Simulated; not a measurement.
Computed results, one entry a study.

```xyz
7
Lattice="2.867 0.000 0.000 0.000 4.681 0.000 0.000 0.000 25.108" Properties=species:S:1:pos:R:3 subject="Simulated STM of Ta(211)" method="plane-wave DFT, PBE, built-in PAW; Tersoff-Hamann images (and 1 further level or step)" program="unnamed code" settings_of_one_run="cutoff 420 eV, 20×14×1 k-mesh, Fermi-Dirac occupations, smearing width 0.05 eV, surface Ta(211), biases (-0.05, -0.4, -1.2, 0.05, 0.4, 1.2) V, heights (3, 5) Å" cost="4 runs, 7.8 min in all on 2 threads of Arm Neoverse N1, shared host (the runs of this entry)" notes="The program’s warnings: xc potential rough in thin density. Windows of 0.1 eV or less hold few states of the mesh, so their images are sensitive to sampling. The in-plane cell was held at the value typed in, not relaxed. Spin-orbit coupling is left out, which matters for the bands of elements this heavy." work_function="3.96 eV" filled_states_sample_bias_minus_0p05_v_setpoint_the_mean_density_at_3_a="corrugation 1.1 Å, highest 0.7 Å off the nearest upper atom (Ta)" filled_states_sample_bias_minus_0p05_v_setpoint_the_mean_density_at_5_a="corrugation 0.53 Å, highest 1.0 Å off the nearest upper atom (Ta)" filled_states_sample_bias_minus_0p4_v_setpoint_the_mean_density_at_3_a="corrugation 0.68 Å, highest 0.7 Å off the nearest upper atom (Ta)" filled_states_sample_bias_minus_0p4_v_setpoint_the_mean_density_at_5_a="corrugation 0.24 Å, highest 1.0 Å off the nearest upper atom (Ta)" filled_states_sample_bias_minus_1p2_v_setpoint_the_mean_density_at_3_a="corrugation 0.50 Å, highest over Ta" filled_states_sample_bias_minus_1p2_v_setpoint_the_mean_density_at_5_a="corrugation 0.19 Å, highest 1.0 Å off the nearest upper atom (Ta)" empty_states_sample_bias_plus_0p05_v_setpoint_the_mean_density_at_3_a="corrugation 0.69 Å, highest over Ta" empty_states_sample_bias_plus_0p05_v_setpoint_the_mean_density_at_5_a="corrugation 0.16 Å, highest over Ta" empty_states_sample_bias_plus_0p4_v_setpoint_the_mean_density_at_3_a="corrugation 0.65 Å, highest 1.2 Å off the nearest upper atom (Ta)" empty_states_sample_bias_plus_0p4_v_setpoint_the_mean_density_at_5_a="corrugation 0.18 Å, highest 1.3 Å off the nearest upper atom (Ta)" empty_states_sample_bias_plus_1p2_v_setpoint_the_mean_density_at_3_a="corrugation 1.00 Å, highest 1.3 Å off the nearest upper atom (Ta)" empty_states_sample_bias_plus_1p2_v_setpoint_the_mean_density_at_5_a="corrugation 0.37 Å, highest 1.3 Å off the nearest upper atom (Ta)"
Ta    0.000    2.341    8.500
Ta    0.956    0.000    9.851
Ta    1.917    2.341   11.100
Ta   -0.004    0.000   12.511
Ta    0.999    2.341   13.848
Ta    1.885    0.000   15.242
Ta    0.171    2.341   16.401
```

[Logs are printed without paths, hosts, clocks, repeated set-up lines and the standing remarks that a program may print on its own settings, such as how far it seeks lower states.]

[Hosts, paths, dates, database ids (printed as entryN), source tags and the programs' standing remarks are cut or masked in the printed files.]
